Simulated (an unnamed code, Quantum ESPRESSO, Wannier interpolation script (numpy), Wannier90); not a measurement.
# 1T FeI2 monolayer in the unnamed code and in Quantum ESPRESSO with Wannier90, part 2 of 2

Aim: run one cell of 1T FeI2 monolayer through two programs and see how far the Hall conductivities agree.

unnamed code, and Quantum ESPRESSO with Wannier90; PBE with U = 2.25 eV on Fe, plane waves, spinors with spin–orbit coupling; Wannier interpolation.

So far. Step 7 (Interpolation on dense meshes): On the meshes from coarse to fine the spin Hall component z:xy at 300 K reads 0.015, 0.015 and 0.015 (hbar/e) e²/h. The value is small.

### Step 8. Self-consistent run, Quantum ESPRESSO

Level of this step: PBE+U plane-wave DFT on spinors with spin-orbit coupling, PseudoDojo norm-conserving fully relativistic potentials (Quantum ESPRESSO).

The second program starts from the same cell and the same pattern of moments (typed as fractions of the valence charge, somewhat larger).

Starting order: parallel moments, majority spin along (0.00, 0.00, 1.00).

scf.in reads:

```
&control
  calculation = 'scf', prefix = 'w', outdir = './tmp', pseudo_dir = './pseudo'
/
&system
  ibrav = 0, nat = 3, ntyp = 2
  ecutwfc = 77
  occupations = 'smearing', smearing = 'fd', degauss = 0.003675
  nbnd = 39
  noncolin = .true., lspinorb = .true.
  starting_magnetization(1) = 0.375, angle1(1) = 0.0000, angle2(1) = 0.0000
/
&electrons
  conv_thr = 1e-09, mixing_beta = 0.4, mixing_mode = 'plain', electron_maxstep = 100
/
CELL_PARAMETERS angstrom
 4.10435017 0.00000000 0.00000000
 -2.05217508 3.55447151 0.00000000
 0.00000000 0.00000000 16.13000000
ATOMIC_SPECIES
 Fe 1.0 Fe.upf
 I 1.0 I.upf
ATOMIC_POSITIONS crystal
 Fe 0.00000000 0.00000000 0.50000000
 I 0.33333333 0.66666667 0.60020665
 I 0.66666667 0.33333333 0.39979335
K_POINTS automatic
 6 6 1 0 0 0
HUBBARD ortho-atomic
 U Fe-3d 2.25
```

Launch:

```sh
OMP_NUM_THREADS=1 mpirun -n 4 pw.x -nk 4 -in scf.in > scf.out
```

Output:

```text
[excerpt: banner, timings and solver notes left out]
Program PWSCF v.7.5 starts
     bravais-lattice index     =            0
     lattice parameter (alat)  =       7.7561  a.u.
     unit-cell volume          =    1587.9997 (a.u.)^3
     number of atoms/cell      =            3
     number of atomic types    =            2
     number of electrons       =        30.00
     number of Kohn-Sham states=           39
[...]
Note: The following floating-point exceptions are signalling: IEEE_UNDERFLOW_FLAG
Note: The following floating-point exceptions are signalling: IEEE_UNDERFLOW_FLAG
Note: The following floating-point exceptions are signalling: IEEE_UNDERFLOW_FLAG
Note: The following floating-point exceptions are signalling: IEEE_UNDERFLOW_FLAG
Note: The following floating-point exceptions are signalling: IEEE_UNDERFLOW_FLAG
Note: The following floating-point exceptions are signalling: IEEE_UNDERFLOW_FLAG
[key lines of the parts left out:]
total magnetization       =     0.00    -0.00     3.99 Bohr mag/cell
!    total energy              =    -302.40852518 Ry
the Fermi energy is    -0.6272 ev
convergence has been achieved in  14 iterations
```

Numbers from this step:

| Property | Result |
| --- | --- |
| Fermi energy | -0.6272 eV |
| magnetization | 0, 0, 3.99 μB |
| absolute magnetization | 4 μB |

The run ends ferromagnetic, in the typed pattern.

### Step 9. Non-self-consistent run

This interface needs every point of a uniform mesh, without symmetry, and many empty states for the outer window.

nscf.in reads:

```
&control
  calculation = 'nscf', prefix = 'w', outdir = './tmp', pseudo_dir = './pseudo', verbosity = 'low'
/
&system
  ibrav = 0, nat = 3, ntyp = 2
  ecutwfc = 77
  occupations = 'smearing', smearing = 'fd', degauss = 0.003675
  nbnd = 102
  noncolin = .true., lspinorb = .true.
  starting_magnetization(1) = 0.375, angle1(1) = 0.0000, angle2(1) = 0.0000
  nosym = .true., noinv = .true.
/
&electrons
  conv_thr = 1e-09, mixing_beta = 0.4, mixing_mode = 'plain', electron_maxstep = 100, diago_full_acc = .true.
/
CELL_PARAMETERS angstrom
 4.10435017 0.00000000 0.00000000
 -2.05217508 3.55447151 0.00000000
 0.00000000 0.00000000 16.13000000
ATOMIC_SPECIES
 Fe 1.0 Fe.upf
 I 1.0 I.upf
ATOMIC_POSITIONS crystal
 Fe 0.00000000 0.00000000 0.50000000
 I 0.33333333 0.66666667 0.60020665
 I 0.66666667 0.33333333 0.39979335
K_POINTS crystal
16
 0.0000000000 0.0000000000 0.0000000000 0.06250000
 0.0000000000 0.2500000000 0.0000000000 0.06250000
 0.0000000000 0.5000000000 0.0000000000 0.06250000
 ... (the rest of the uniform mesh)
HUBBARD ortho-atomic
 U Fe-3d 2.25
```

Launch:

```sh
OMP_NUM_THREADS=1 mpirun -n 4 pw.x -nk 4 -in nscf.in > nscf.out
```

Output:

```text
[excerpt: banner, timings and solver notes left out]
[banner, memory and clock lines left out]
     bravais-lattice index     =            0
     lattice parameter (alat)  =       7.7561  a.u.
     unit-cell volume          =    1587.9997 (a.u.)^3
     number of atoms/cell      =            3
     number of atomic types    =            2
     number of electrons       =        30.00
     number of Kohn-Sham states=          102
     kinetic-energy cutoff     =      77.0000  Ry
     charge density cutoff     =     308.0000  Ry
[...]
Hubbard U routines
Note: The following floating-point exceptions are signalling: IEEE_UNDERFLOW_FLAG
Note: The following floating-point exceptions are signalling: IEEE_UNDERFLOW_FLAG
Note: The following floating-point exceptions are signalling: IEEE_UNDERFLOW_FLAG
Note: The following floating-point exceptions are signalling: IEEE_UNDERFLOW_FLAG
Note: The following floating-point exceptions are signalling: IEEE_UNDERFLOW_FLAG
Note: The following floating-point exceptions are signalling: IEEE_UNDERFLOW_FLAG
Note: The following floating-point exceptions are signalling: IEEE_UNDERFLOW_FLAG
[key lines of the parts left out:]
the Fermi energy is    -0.6225 ev
```

### Step 10. Overlaps, projections and spin matrices

Overlaps between neighbouring points give spreads and the position operator; the spin matrices serve the spin current.

pw2wan.in reads:

```
&inputpp
  outdir = './tmp', prefix = 'w', seedname = 'w'
  write_mmn = .true., write_amn = .true., write_spn = .true., spn_formatted = .true.
/
```

Launch:

```sh
OMP_NUM_THREADS=1 mpirun -n 4 pw2wannier90.x -in pw2wan.in > pw2wannier90.out
```

Output:

```text
[excerpt: banner, timings and solver notes left out]
[banner, memory and clock lines left out]
     Reading nscf_save data
     ./tmp/w.save/
     IMPORTANT: XC functional enforced from input :
     Exchange-correlation= PBE
                           (   1   4   3   4   0   0   0)
     Any further DFT definition will be discarded
     Please, verify this is what you really want
     Reading collected, re-writing distributed wavefunctions
      Spin CASE ( non-collinear )
  Wannier mode is: standalone
  -----------------
  *** Reading nnkp
  -----------------
[...]
0.000000    0.000000    1.964988  2  1  1    1.000000
[... cut ...]
  *** Compute  A projections
  Number of local k points =       16
  AMN calculated
  ---------------
  *** Compute  M
  ---------------
  Number of local k points =       16
  MMN calculated
  ------------------
  *** Compute  Spin
  ------------------
  Number of local k points =       16
  SPIN calculated
  *** Orbital terms are not computed
  *** SHC terms are not computed
  ----------------
  *** Write bands
  ----------------
  *** Plot info is not printed
  *** Parity info is not printed
  ------------
  *** Stop pp
  ------------
     Internal routines:
     Internal routines:
```

### Step 11. Subspace and localisation

Wannier90 first disentangles the subspace, then fixes the gauge.

w.win reads:

```
num_wann = 28
num_bands = 94
exclude_bands = 1-8
dis_win_max = 16.03
dis_froz_max = 2.34
dis_num_iter = 200
dis_conv_tol = 1e-7
dis_mix_ratio = 0.8
num_iter = 200
conv_tol = 1e-6
conv_window = 4
num_print_cycles = 50
guiding_centres = true
spinors = true
spn_formatted = true
write_u_matrices = true
begin projections
f=0.000000,0.000000,0.500000:s;d
f=0.333333,0.666667,0.600207:s;p
f=0.666667,0.333333,0.399793:s;p
end projections
begin unit_cell_cart
ang
 4.10435017 0.00000000 0.00000000
 -2.05217508 3.55447151 0.00000000
 0.00000000 0.00000000 16.13000000
end unit_cell_cart
begin atoms_frac
Fe 0.00000000 0.00000000 0.50000000
I 0.33333333 0.66666667 0.60020665
I 0.66666667 0.33333333 0.39979335
end atoms_frac
mp_grid = 4 4 1
begin kpoints
 0.0000000000 0.0000000000 0.0000000000
 0.0000000000 0.2500000000 0.0000000000
 0.0000000000 0.5000000000 0.0000000000
 ... (the rest of the uniform mesh)
end kpoints
```

Launch:

```sh
OMP_NUM_THREADS=1 mpirun -n 4 wannier90.x w > wannier90.out
```

Output:

```text
[excerpt: banners, tables of k-points and intermediate centres left out]
                                    SYSTEM
                                    ------
                              Lattice Vectors (Ang)
                    a_1     4.104350   0.000000   0.000000
                    a_2    -2.052175   3.554472   0.000000
                    a_3     0.000000   0.000000  16.130000
                   Unit Cell Volume:     235.31728  (Ang^3)
                        Reciprocal-Space Vectors (Ang^-1)
                    b_1     1.530860   0.883842  -0.000000
[...]
 All done: wannier90 exiting
```

Read from the output:

```yaml
gauge_invariant_spread: 31.44 Å²
diagonal_spread: 0.009225 Å²
off_diagonal_spread: 5.716 Å²
total_spread: 37.16 Å²
```

Interpolated by postw90 (geninterp) along a path through the zone, the model misses the run's bands near the Fermi energy by 12 meV r.m.s. (54 meV at most).

### Step 12. Sums over the zone

The same sums are made on Wannier90's model.

A script takes Wannier90's subspace and gauge as they are, with no iterations of its own, and reads the exact spin matrices. Pairs of states closer than 0.02 eV are damped in the spin and orbital sums (the key broadening serves the optics alone). Meshes are rounded to multiples of the Wannier mesh, and the results are averaged over the point group, which imposes its zeros and equalities. The cell holds 16.1 Å along the normal, vacuum included. Logs give S/cm of that cell; tables and results give the sheet's conductance, and components with a current or field along the normal have no meaning. The axis is that of the majority spin, which the programs print as a positive magnetization.

berry.in reads:

```
seed = w
model = wannier90
reduce_mesh = true
fermi_energy = -0.62046
temperature = 300
threads = 4
moments = 0.000 0.000 3.577  -0.000 0.000 0.107  -0.000 0.000 0.107
meshes = 48 48 1  100 100 1  148 148 1
outer_window = -14.17 16.03
frozen_window = -14.17 2.34
broadening = 0.05
plane = -0.5 -0.5 -0.0  1 0 0  0 1 0
plane_points = 61
```

Launch:

```sh
python berry.py berry.in
```

Output:

```text
Wannier interpolation of Berry-phase quantities

 bands 94, functions 28, k-points 16 (4 4 1), neighbours 8
 states in the outer window: 89 to 93; frozen: 26 to 27
 subspace: Omega_I = 31.4391 A^2 [...]; least singular value of the projections 4.01e-01; [...]; share on the trial orbitals 0.9591
 total spread 37.1647 A^2
   n      centre (A)                     spread (A^2)
   1    0.0000    0.0000    8.0650     3.0498
   2    0.0000    0.0000    8.0650     2.2861
   3    0.0000    0.0000    8.0650     0.5225
   4    0.0000    0.0000    8.0650     0.8546
   5    0.0000    0.0000    8.0650     0.5324
   6    0.0000    0.0000    8.0650     0.7519
[...]
sums are averaged over 12 operations of the point group (6 with time reversal)
 model ready after 1 s

 anomalous Hall conductivity at the Fermi level (S/cm)
   mesh            T = 0: yz          zx          xy    |  T: yz          zx          xy       seconds   points summed
   48   48    1          0.0         0.0         0.0  |         0.0         0.0         0.0       1.0      2304
  100  100    1          0.0         0.0         0.2  |         0.0         0.0         0.2       0.5      1040
  148  148    1          0.0         0.0         0.2  |         0.0         0.0         0.2       0.9      2128
 mesh 48 48 1: spin Hall z:xy x:yz y:zx       3.4       0.1      -2.0; orbital     -24.9     -21.2     -51.3; Nernst   0.000   0.000   0.000
 mesh 100 100 1: spin Hall z:xy x:yz y:zx       3.5       0.1      -2.0; orbital     -24.8     -21.2     -51.5; Nernst   0.000   0.000   0.000
 mesh 148 148 1: spin Hall z:xy x:yz y:zx       3.5       0.1      -2.0; orbital     -24.8     -21.2     -51.5; Nernst   0.000   0.000   0.000
 largest part removed by the averaging on the shifted mesh 48 48 1 (noise of model and mesh): ahc 0, shc 0, ohc 0

 at the Fermi level, T = 300 K: states below 22.000, density of states 0.000 /eV a cell
[...]
plasma energies xx yy zz (eV):    0.000    0.000    0.000
 spin moment of the model (muB):    0.000    0.000    3.992
 orbital moment about the atoms (muB):   0.0000   0.0000   0.7054
 spin Hall conductivity ((hbar/e) S/cm); rows current, columns field
   x         0.1        0.0        0.0
             0.0       -0.1        0.1
             0.0        2.0        0.0
   y         0.0       -0.1       -0.1
            -0.1        0.0        0.0
            -2.0        0.0        0.0
   z         0.0        3.5        0.0
            -3.5        0.0        0.0
             0.0        0.0        0.0
 orbital (atom-centred) Hall conductivity ((hbar/e) S/cm); rows current, columns field
   x        -9.8        0.0        0.0
             0.0        9.8      -21.2
             0.0       51.5        0.0
   y         0.0        9.8       21.2
             9.8        0.0        0.0
           -51.5        0.0        0.0
   z         0.0      -24.8        0.0
            24.8        0.0        0.0
             0.0        0.0        0.0
[...]
curvature map on 61 x 61 points: largest |Omega| x y z (A^2)        0.4        0.5        7.3

 done after 5 s
```

Elapsed: 5.1 s, on 4 threads; peak memory 0.14 GiB.

The model follows the run's bands within 1.93 eV of the Fermi energy to 12 meV r.m.s. and 54 meV at worst, inside the 50 and 400 meV that were set as limits.

On the meshes from coarse to fine the Hall conductance at 300 K reads 0.000, 0.001 and 0.001 e²/h. The value is small.

On the meshes from coarse to fine the spin Hall component z:xy at 300 K reads 0.014, 0.015 and 0.015 (hbar/e) e²/h. The value is small.

### Step 13. The two chains compared

Potentials: norm-conserving in the unnamed code, norm-conserving in Quantum ESPRESSO (PseudoDojo in both, but not the same files for I). Cutoffs 980 and 1047.6 eV, self-consistent meshes 6×6×1 and 6×6×1, smearing 0.05 and 0.05 eV. U acts on each program's own orbitals.

```tsv
quantity	unnamed code	Quantum ESPRESSO
Hall conductivity, xy (e²/h)	0	0.001
Nernst conductivity, xy (nA/K)	0	0
spin Hall conductivity ((hbar/e) e²/h)	0.015	0.015
miss along the path near the Fermi energy, r.m.s. (eV)	0.01133	0.0118
```

The runs together. The anomalous Hall conductivity by shift of the Fermi energy, zero at the neutral filling:

```tsv
shift of the Fermi energy (eV)	unnamed code (e²/h)	Quantum ESPRESSO (e²/h)
-1.50	1.19	0.941
-1.40	0.965	0.746
-1.35	1.22	0.928
-1.25	2.11	1.71
-1.20	2.55	2.03
-1.10	2.87	2.52
-1.00	0.15	0.111
-0.95	-0.782	-0.648
-0.85	-0.75	-0.789
-0.75	-0.396	-0.459
-0.70	-0.232	-0.286
-0.60	-0.049	-0.069
-0.55	-0.014	-0.02
-0.45	0.002	0.004
-0.35	0	0.001
-0.30	0	0.001
-0.20	0	0.001
-0.10	0	0.001
-0.05	0	0.001
0.00	0	0.001
0.05	0	0.001
0.10	0	0.001
0.20	0	0.001
0.30	0	0.001
0.35	-0.001	0
0.45	-0.029	-0.027
0.55	-0.107	-0.103
0.60	-0.144	-0.14
0.70	-0.179	-0.176
0.75	-0.162	-0.161
0.85	-0.085	-0.084
0.95	-0.007	-0.007
1.00	-0.001	-0.002
1.10	0	-0.001
1.20	-0.001	-0.002
1.25	-0.008	-0.009
1.35	-0.03	-0.031
1.40	-0.014	-0.014
1.50	0.037	0.037
```

### Step 14. Summary of results

```json
{"Hall conductivity, xy, the unnamed code": "0 e²/h", "Hall conductivity, xy, Quantum ESPRESSO": "0.001 e²/h", "spin Hall conductivity, the unnamed code": "0.015 (hbar/e) e²/h", "spin Hall conductivity, Quantum ESPRESSO": "0.015 (hbar/e) e²/h", "direct gap between filled and empty bands": "open", "Chern numbers of the planes": "0"}
```

At the Fermi energy the Hall values are small in both programs, 0 and 0.001. All planes carry Chern number 0, so the filled bands give no quantised Hall current. At the Fermi energy the spin Hall values are small in both programs, 0.015 and 0.015. Both models are summed by one script on like meshes, so this tests the states and the Wannier functions, not the sum. The spin operators differ too: projected for the unnamed code, exact for Quantum ESPRESSO. The self-consistent runs give net moments of 3.99 and 3.99 μB a cell. In the results only the spin Hall component with the spin along the moments is given; where spin–orbit splittings are small, it also hangs on the damping of close pairs (0.02 eV here). Only the intrinsic part is computed; wherever there are carriers, scattering adds side-jump and skew parts of either sign. The typed magnetic state was kept; it was not shown to be the lowest, and a real sample may order otherwise.

[Logs and program files are shortened in this print: banners, set-up blocks, solver, clock and traceback lines can be left out without a mark of their own.]

[Logs are printed without paths, hosts, clocks, repeated set-up lines and the standing remarks that a program may print on its own settings, such as how far it seeks lower states.]

[Hosts, paths, dates, database ids (printed as entryN), source tags and the programs' standing remarks are cut or masked in the printed files.]

[Where a cell is said to come from a database of computed structures, the database is the Materials Project.]

[Lattice constants of own cells that a recipe calls measured were typed without a cited source.]
